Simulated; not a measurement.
# AgRh in the L10 ordering: electron–phonon coupling and resistivity, part 2 of 4

Aim: how strongly do electrons couple to phonons in AgRh in the L10 ordering, and what resistivity does that give?

DFT PBE, scalar-relativistic, plane waves, PAW.

So far. Step 2 (Relaxing cell and atoms): The largest force is now zero by symmetry and the largest stress component 0.0048 GPa. Step 3 (Tight relaxation): The largest force is now zero by symmetry and the largest stress component 0.0012 GPa, small enough for phonons. The relaxed cell has a = 2.731, c = 4.245 Å (conventional setting).

The structure was built from a prototype and need not be the compound's stable phase.

### Step 4. Lattice stability: q 2×2×1, k 6×6×4

Couplings are defined for a stable lattice alone, so phonons come first.

The input, input.yaml:

```yaml
crystal:
  lattice:
    - [2.7308126265, 0.0, 0.0]
    - [0.0, 2.7308126265, 0.0]
    - [0.0, 0.0, 4.2450357984]
  atoms:
    - { symbol: Ag, position: [0.0, 0.0, 0.0] }
    - { symbol: Rh, position: [0.5, 0.5, 0.5] }
kpoints:
  mp_grid: { grid: [6, 6, 4] }
hamiltonian:
  xc: pbe
scf:
  occupations: { method: methfessel_paxton, width: 0.2 }
output:
  eigenvalues: true
phonons:
  method: dfpt
  qmesh: [2, 2, 1]
  temperatures: { t_max: 1000, t_step: 50 }
  qpath:
    path:
      - [[0.0, 0.0, 0.0], [0.0, 0.5, 0.0], [0.5, 0.5, 0.0], [0.0, 0.0, 0.0], [0.0, 0.0, 0.5], [0.0, 0.5, 0.5], [0.5, 0.5, 0.5], [0.0, 0.0, 0.5]]
      - [[0.0, 0.5, 0.0], [0.0, 0.5, 0.5]]
      - [[0.5, 0.5, 0.0], [0.5, 0.5, 0.5]]
    npoints: 10
```

Run with:

```
$ dft run input.yaml --threads 4 --pin off --max-ram 8192MiB --backend cpu --events-out ev --progress --plain --runs-dir out
```

Numbers of over 12 decimals in the logs are rounded to 6 here.

Log:

```text
[...]
Crystal: 2 atoms, lattice volume = 31.657 Å³
Basis set: ecut = 420 eV, 651 PW (Γ), exchange–correlation on 40×40×60 points (8 copies of the dense FFT grid, shifted against one another)
Bands: 22, of which v1, the nominal top of the filled ones, is band 18 counted from 1 (17 counted from 0)
Symmetry: 16 space group operations
k-points: 30 of 144
[...]
SCF iter   1: F=—  HF=-13992.692384 eV  |F-HF|=—  |Δ(HF+E_count)|=         —  Δρ=8.63e-3  dr2=8.78e-3  ethr=1.77e-3  ⟨swp⟩=4.3  Hψ=2412  notcnv=0
[...]
SCF iter  10: F=-13992.692051 eV  HF=-13992.692051 eV  |F-HF|=0.00e0  |Δ(HF+E_count)|=    0.00e0  S|Δr|=    0.00e0  Δρ=1.06e-7  dr2=2.49e-12  ethr=1.00e-12  ⟨swp⟩=5.3  Hψ=2597  notcnv=0
SCF 1 converged in 10 iterations: F = -13992.692051 eV  dr2 = 2.49e-12
[...]
phonons: the bands overlap, so this run is a metal and interpolates without the dipole-dipole term. If the crystal is really an insulator or semiconductor, its LO-TO splitting is missing
NSCF: frozen V_eff on 30 k-points
[...]
DFPT response loops at q = (0, 0, 0) (fractional): preconditioner auto → Kerker (q_TF=auto, 2.787 Å⁻¹) (partly filled bands, converged f_vac=0.000); β = 1.00, the filter's whole step (`scf.mixing.beta` (0.50) is not read by the response loops under this deck's `scf.mixing.preconditioner`; to damp them name `kerker` or `kerker_dos`, under which they read `scf.mixing.beta`, and type it under 1.00, their step now; both keys bind the ground state too); Broyden in place of MSR1
[...]
SCF converged after 10 iterations
Stability not checked: this state was not tested for a lower state beside it, because cold or Methfessel-Paxton smearing, or corrected tetrahedra, fill the levels in a way that the test cannot read (fill_not_monotonic; see scf.lower_state_search)
Free energy (F): -13992.692051 eV
[...]
Internal energy: -13992.689689 eV  (E = F + TS)
E sigma→0 (E₀):  -13992.691461 eV
Entropy (-TS):   -0.002362 eV (-1.181 meV/atom)
Fermi energy:    18.489106 eV
Step filling:    the computed levels leave a gap of 0.0597 eV = 0.3 smearing widths at the electron count; against every level under it full and every level over it empty, smearing changes F+E_penalty+E_count by +1.456 meV and its σ→0 estimate by +2.046 meV
[...]
--- Band table (eV; the first three rows and the last of 30) ---
  k-point 0: bands = [... 14 lower, 15.6231, 16.3808, 18.6850, 18.6850, 19.0702, 20.1221, 26.4189, 31.7649]
  k-point 1: bands = [... 14 lower, 15.6363, 15.9612, 18.0868, 18.3770, 18.3770, 19.0475, 29.4670, 32.9093]
  k-point 2: bands = [... 14 lower, 15.0375, 15.6496, 16.7424, 18.0592, 18.0592, 19.0246, 33.6763, 34.8361]
  k-point 29: bands = [... 14 lower, 15.7728, 16.4659, 18.0042, 20.1868, 26.2283, 26.2283, 26.5417, 26.5417]
--- Phonons (Γ-DFPT): 4 representative perturbations + reference (Σ response iterations 13) ---
  ASR residual: 1.003e-4 → 0.000e0 eV/Å²; symmetrization residual: 1.048e-5 eV/Å²
  ASR residual per site (eV/Å²): 6.77e-5 1.00e-4
  Γ frequencies (cm⁻¹): 0.00 0.00 0.00 127.36 127.36 206.33
--- Phonons (arbitrary-q DFPT): 3 irreducible q on the 2×2×1 mesh ---
  q = [0.0000, 0.0000, 0.0000] (star 1, of the zone-centre solve; hermiticity 2.54e-6, symmetrization 7.41e-13): -0.00 0.00 0.00 127.36 127.36 206.33
  q = [0.0000, -0.5000, 0.0000] (star 2, 6 solved perturbations on 48 of 144 k-point pairs; hermiticity 4.76e-8, symmetrization 8.56e-8): 72.45 79.75 85.18 134.28 140.43 205.52
  q = [-0.5000, -0.5000, 0.0000] (star 1, 4 solved perturbations in 156 linear systems a pass and spin channel, the states on 48 of 144 k-point pairs; hermiticity 2.41e-6, symmetrization 1.38e-10): -25.41 -25.41 122.64 181.89 204.95 204.95
  sum rule: each row above includes the acoustic sum rule's correction from the zone centre's row sums; it moved no ω² by more than (0.51 cm⁻¹)²
  mesh force constants: q→R imaginary residual 2.81e-40; ASR residual 1.003e-4 → 0.000e0 eV/Å²; symmetrization residual 7.105e-15 eV/Å²
  interpolated dispersion: 93 rows × 6 modes
  density of states and harmonic sums: on the 22×22×15 q-mesh, interpolated from the force constants of a 2×2×1 supercell (no non-analytic term)
  largest difference from the sums on the solved wave vectors: F 2.71e-1 eV, S 3.77e-4 and C_V 1.06e-4 eV/K
  zero-point energy: 0.044407 eV/cell   skipped modes (ω ≤ 0): 28, of them read as no rigid motion or as one in doubt: 25 (1.956e-2 modes/cell left out, lowest -25.41 cm⁻¹)   left out of the sums: 3.33e-3 of the cell's modes: C_V's classical limit lies that fraction below 3 k_B per atom; for a crystal, a wire or a layer, F and S can be off by more, and a phonons.interpolated_qmesh denser along its periods is the remedy for the sampling
```

Run time: 10 s. Hardware: 4 threads of Intel Xeon Platinum 8488C (Sapphire Rapids), shared host; peak memory 0.55 GiB; 34 s of CPU time.

This step gave:

| Quantity | Value |
| --- | --- |
| share of imaginary modes in the plain interpolation between solved wavevectors | 0.0029 |
| highest frequency, solved or plainly interpolated | 206.3 cm⁻¹ |

Solved on the 2×2×1 mesh alone; all other wavevectors are interpolated, and an axis with one point has no dispersion of its own. Phonon branches along the path, in cm⁻¹:

| point | branch 1 | branch 2 | branch 3 | branch 4 | branch 5 | branch 6 |
| --- | --- | --- | --- | --- | --- | --- |
| Γ | 0 | 0 | 0 | 127 | 127 | 206 |
| halfway | 35 | 71 | 78 | 113 | 164 | 188 |
| X | 72 | 80 | 85 | 134 | 140 | 206 |
| halfway | 48 | 48 | 129 | 159 | 162 | 205 |
| M | -25 | -25 | 123 | 182 | 205 | 205 |
| halfway | 47 | 74 | 99 | 155 | 166 | 178 |
| Γ | 0 | 0 | 0 | 127 | 127 | 206 |
| halfway | 49 | 49 | 79 | 118 | 118 | 191 |
| Z | 89 | 89 | 91 | 91 | 144 | 148 |
| halfway | 82 | 84 | 88 | 139 | 144 | 158 |
| R | 72 | 80 | 85 | 134 | 140 | 206 |
| halfway | 58 | 66 | 129 | 152 | 162 | 203 |
| A | 37 | 37 | 123 | 182 | 200 | 200 |
| halfway | 74 | 74 | 134 | 154 | 155 | 155 |
| Z | 89 | 89 | 91 | 91 | 144 | 148 |
| jump to X | 72 | 80 | 85 | 134 | 140 | 206 |
| halfway | 72 | 80 | 85 | 134 | 140 | 206 |
| R | 72 | 80 | 85 | 134 | 140 | 206 |
| jump to M | -25 | -25 | 123 | 182 | 205 | 205 |
| halfway | 18 | 18 | 123 | 182 | 202 | 202 |
| A | 37 | 37 | 123 | 182 | 200 | 200 |

The phonon branches as a text plot (rows in cm⁻¹):

```
    201 |**   **********     ***        *********        ********
    192 |  ***         **   *   *      *      *  *
    182 |           *** ****     *           **** *          ****
    173 |    *     *   ***            *      *   ***
    163 |   *     *       *                 *      *
    153 |  *  *  *        **      *        **       **
    144 |      **          **      ********           *******
    134 | *    ***          *     *   ******       ***   ****
    124 |**   *  ********    ****           *******   *      ****
    115 |  **            *       *         *
    105 |       *                   *
     95 |    *            *      ****     *            **
     86 |    ***                  *********          ** *****
     76 |   *  *          ***         **** *        *    ****
     66 |  ** * **       *      *         ***      *
     57 |  *                *    *          *     *
     47 | *  *    *     * ***                **  *
     37 |   *      *     *      *             ***               *
     28 | **           **    * *                               *
     18 |**                  * *
      8 |*             *                                      *
     -1 |                     *
    -11 |           *
    -21 |            **                                      *
         Γ     X     M        Γ   Z      R     A       Z|X R|M  A
```

Lowest modes at the softest wavevector of the mesh. Modes at q = (0.500, 0.500, 0.000), with each element's share of the kinetic energy (negative means imaginary):

| mode | frequency (cm⁻¹) | Ag % | Rh % |
| --- | --- | --- | --- |
| 1 | -25.4 | 5 | 95 |
| 2 | -25.4 | 5 | 95 |
| 3 | 122.6 | 100 | 0 |
| 4 | 181.9 | 0 | 100 |
| 5 | 204.9 | 95 | 5 |
| 6 | 204.9 | 95 | 5 |

Displacements in mode 1 (-25.4 cm⁻¹), the largest set to 1, in the home cell:
```
Ag1 -0.22 -0.09  0.00
Rh2 -0.40 -1.00  0.00
```

Displacements in mode 5 (204.9 cm⁻¹), the largest set to 1, in the home cell:
```
Ag1  1.00 -0.06  0.00
Rh2  0.01 -0.23  0.00
```

Among the solved wavevectors the lowest mode, translations apart, is -25.4 cm⁻¹, imaginary.

### Step 5. Phonons by linear response: q 3×3×2, k 9×9×6

An imaginary mode on so few k-points may come from the sampling, so the phonons are repeated with another q and k mesh.

input.yaml: that of step 4 with these lines changed.

```diff
@@ -9,3 +9,3 @@
 kpoints:
-  mp_grid: { grid: [6, 6, 4] }
+  mp_grid: { grid: [9, 9, 6] }
 hamiltonian:
@@ -18,3 +18,3 @@
   method: dfpt
-  qmesh: [2, 2, 1]
+  qmesh: [3, 3, 2]
   temperatures: { t_max: 1000, t_step: 50 }
```

Log:

```text
[...]
Crystal: 2 atoms, lattice volume = 31.657 Å³
Basis set: ecut = 420 eV, 651 PW (Γ), exchange–correlation on 40×40×60 points (8 copies of the dense FFT grid, shifted against one another)
Bands: 22, of which v1, the nominal top of the filled ones, is band 18 counted from 1 (17 counted from 0)
Symmetry: 16 space group operations
k-points: 60 of 486
[...]
SCF iter   1: F=—  HF=-13992.748960 eV  |F-HF|=—  |Δ(HF+E_count)|=         —  Δρ=1.26e-2  dr2=1.76e-2  ethr=1.77e-3  ⟨swp⟩=4.2  Hψ=4804  notcnv=0
[...]
SCF iter  10: F=-13992.746793 eV  HF=-13992.746793 eV  |F-HF|=3.64e-12  |Δ(HF+E_count)|=  1.82e-12  S|Δr|=    0.00e0  Δρ=2.20e-7  dr2=9.01e-12  ethr=1.00e-12  ⟨swp⟩=5.2  Hψ=5517  notcnv=0
SCF 1 converged in 10 iterations: F = -13992.746793 eV  dr2 = 9.01e-12
[...]
SCF iter   1: F=—  HF=-13992.746793 eV  |F-HF|=—  |Δ(HF+E_count)|=         —  Δρ=6.47e-7  dr2=6.24e-11  ethr=7.48e-9  ⟨swp⟩=3.8  Hψ=9139  notcnv=0
eigensolver tolerance schedule: the retry pair's looser diagonalisation over-reported the residual by 43109.80 of it (diagonalisation noise at 0.12 of the residual, at the tolerance the schedule requests for it); recorded, not acted on — ethr = c·dr2/N_el stays at c = 1.0e-1
[...]
SCF iter   2: F=—  HF=-13992.746793 eV  |F-HF|=—  |Δ(HF+E_count)|=   5.47e-9  S|Δr|=    0.00e0  Δρ=3.16e-7  dr2=1.25e-11  ethr=1.00e-12  ⟨swp⟩=2.8  Hψ=2832  notcnv=0
SCF iter   3: F=-13992.746793 eV  HF=-13992.746793 eV  |F-HF|=3.64e-12  |Δ(HF+E_count)|=  1.82e-12  S|Δr|=    0.00e0  Δρ=1.76e-7  dr2=4.06e-12  ethr=1.00e-12  ⟨swp⟩=3.4  Hψ=3360  notcnv=0
SCF 2 converged in 3 iterations: F = -13992.746793 eV  dr2 = 4.06e-12
[...]
SCF converged after 10 iterations
[...]
Free energy (F): -13992.746793 eV
[...]
Internal energy: -13992.743376 eV  (E = F + TS)
E sigma→0 (E₀):  -13992.745939 eV
Entropy (-TS):   -0.003417 eV (-1.709 meV/atom)
Fermi energy:    18.547850 eV
[...]
--- Band table (eV; the first three rows and the last of 60) ---
  k-point 0: bands = [... 14 lower, 15.6271, 16.3902, 18.7084, 18.7084, 19.0704, 20.1288, 26.4241, 31.7681]
  k-point 1: bands = [... 14 lower, 15.6337, 16.2071, 18.5554, 18.5554, 18.9968, 19.0590, 27.9973, 32.2928]
  k-point 2: bands = [... 14 lower, 15.5904, 15.6469, 17.3494, 18.2445, 18.2445, 19.0362, 31.0835, 33.7216]
  k-point 59: bands = [... 14 lower, 15.8320, 16.5203, 18.0317, 19.8751, 24.8080, 25.3380, 26.4838, 26.9054]
[...]
ASR residual: 7.815e-5 → 0.000e0 eV/Å²; symmetrization residual: 1.560e-5 eV/Å²
  ASR residual per site (eV/Å²): 3.27e-5 7.82e-5
  Γ frequencies (cm⁻¹): 0.00 0.00 0.00 129.66 129.66 204.68
--- Phonons (arbitrary-q DFPT): 6 irreducible q on the 3×3×2 mesh ---
[...]
interpolated dispersion: 93 rows × 6 modes
[...]
zero-point energy: 0.047574 eV/cell   skipped modes (ω ≤ 0): 3   left out of the sums: 5.43e-5 of the cell's modes: C_V's classical limit lies that fraction below 3 k_B per atom; for a crystal, a wire or a layer, F and S can be off by more, and a phonons.interpolated_qmesh denser along its periods is the remedy for the sampling
```

Wall time 69 s (4 threads); peak memory 0.94 GiB.

Numbers from this step:

```yaml
zero_point_energy: 0.04757 eV/cell
share_of_imaginary_modes_in_the_plain_interpolation_between_solved_wavevectors: 0
highest_frequency_solved_or_plainly_interpolated: 220.3 cm⁻¹
debye_temperature_second_moment: 252 K
```

Solved on the 3×3×2 mesh alone; all other wavevectors are interpolated. The phonon branches at the labelled points (cm⁻¹):

| point | branch 1 | branch 2 | branch 3 | branch 4 | branch 5 | branch 6 |
| --- | --- | --- | --- | --- | --- | --- |
| Γ | 0 | 0 | 0 | 130 | 130 | 205 |
| halfway | 42 | 67 | 108 | 118 | 163 | 182 |
| X | 79 | 92 | 126 | 131 | 133 | 206 |
| halfway | 110 | 116 | 128 | 135 | 166 | 206 |
| M | 124 | 124 | 124 | 144 | 208 | 208 |
| halfway | 77 | 89 | 130 | 159 | 164 | 168 |
| Γ | 0 | 0 | 0 | 130 | 130 | 205 |
| halfway | 44 | 44 | 78 | 118 | 118 | 189 |
| Z | 85 | 85 | 87 | 87 | 142 | 146 |
| halfway | 66 | 82 | 91 | 110 | 169 | 180 |
| R | 47 | 77 | 97 | 111 | 188 | 220 |
| halfway | 74 | 110 | 115 | 151 | 170 | 210 |
| A | 119 | 122 | 122 | 127 | 199 | 199 |
| halfway | 74 | 96 | 106 | 153 | 171 | 176 |
| Z | 85 | 85 | 87 | 87 | 142 | 146 |
| jump to X | 79 | 92 | 126 | 131 | 133 | 206 |
| halfway | 78 | 80 | 94 | 118 | 173 | 214 |
| R | 47 | 77 | 97 | 111 | 188 | 220 |
| jump to M | 124 | 124 | 124 | 144 | 208 | 208 |
| halfway | 123 | 123 | 126 | 132 | 203 | 203 |
| A | 119 | 122 | 122 | 127 | 199 | 199 |

The phonon branches as a text plot (rows in cm⁻¹):

```
    216 |                               ****              ***
    207 |*    *********      ***       *    **           *   ***
    197 | *         *  *        *             ****              *
    188 |  * *          *   *         * ***   *  **         *
    179 |   *      *     * *     *    **   * *    ***      *
    170 |         *       *          *      *      ***    *
    161 |   **           **          *            *   *
    151 |  *            *  *      ***       **   *  *  * *
    142 |     *  * *****   **      *          * *      **    *
    133 |**   *****     *** ***   *                  *        *
    124 | ** * ** ******   *   **             ***        **  ****
    115 |   * *   **   **        *    **************  *  * **
    106 |   **   *      **           *     *  * *  **
     96 |  * ** **          *    ** * *****  *   *  ***  ****
     87 |      *         **        ***            *  **** *
     78 |     **          *       * * ****  *      ****  ****
     69 |   *              *         *
     60 |    *             **   *     **   *               *
     50 | **                *    *      ***                 *
     41 |   *
     32 |* *                 * **
     23 | *                  *
     14 |**                    *
      5 |*                    *
         Γ     X     M        Γ   Z      R     A       Z|X R|M  A
```

Lowest modes at the softest wavevector of the mesh. The modes at q = (-0.333, 0.000, 0.000) (shares of kinetic energy by element, %):

| mode | frequency (cm⁻¹) | Ag % | Rh % |
| --- | --- | --- | --- |
| 1 | 56.1 | 60 | 40 |
| 2 | 88.3 | 47 | 53 |
| 3 | 109.5 | 40 | 60 |
| 4 | 121.9 | 1 | 99 |
| 5 | 166.6 | 53 | 47 |
| 6 | 184.6 | 99 | 1 |

Displacements in mode 1 (56.1 cm⁻¹), the largest set to 1, in the home cell (x, y, z of the real part, then of the imaginary part):
```
Ag1  0.00  0.93  0.00  0.00  0.37  0.00
Rh2  0.00  0.66  0.00  0.00 -0.52  0.00
```

Displacements in mode 3 (109.5 cm⁻¹), the largest set to 1, in the home cell (x, y, z of the real part, then of the imaginary part):
```
Ag1  0.00 -0.61  0.00  0.00 -0.52  0.00
Rh2  0.00  0.94  0.00  0.00 -0.34  0.00
```

Among the solved wavevectors the lowest mode, translations apart, is 56.1 cm⁻¹, so these are real on this k mesh. This mesh lacks the wavevector at which the coarser one was unstable.

(Part 2 of 4 ends here.)

[Logs are printed without paths, hosts, clocks, repeated set-up lines and the standing remarks that a program may print on its own settings, such as how far it seeks lower states.]

[Hosts, paths, dates, database ids (printed as entryN), source tags and the programs' standing remarks are cut or masked in the printed files.]
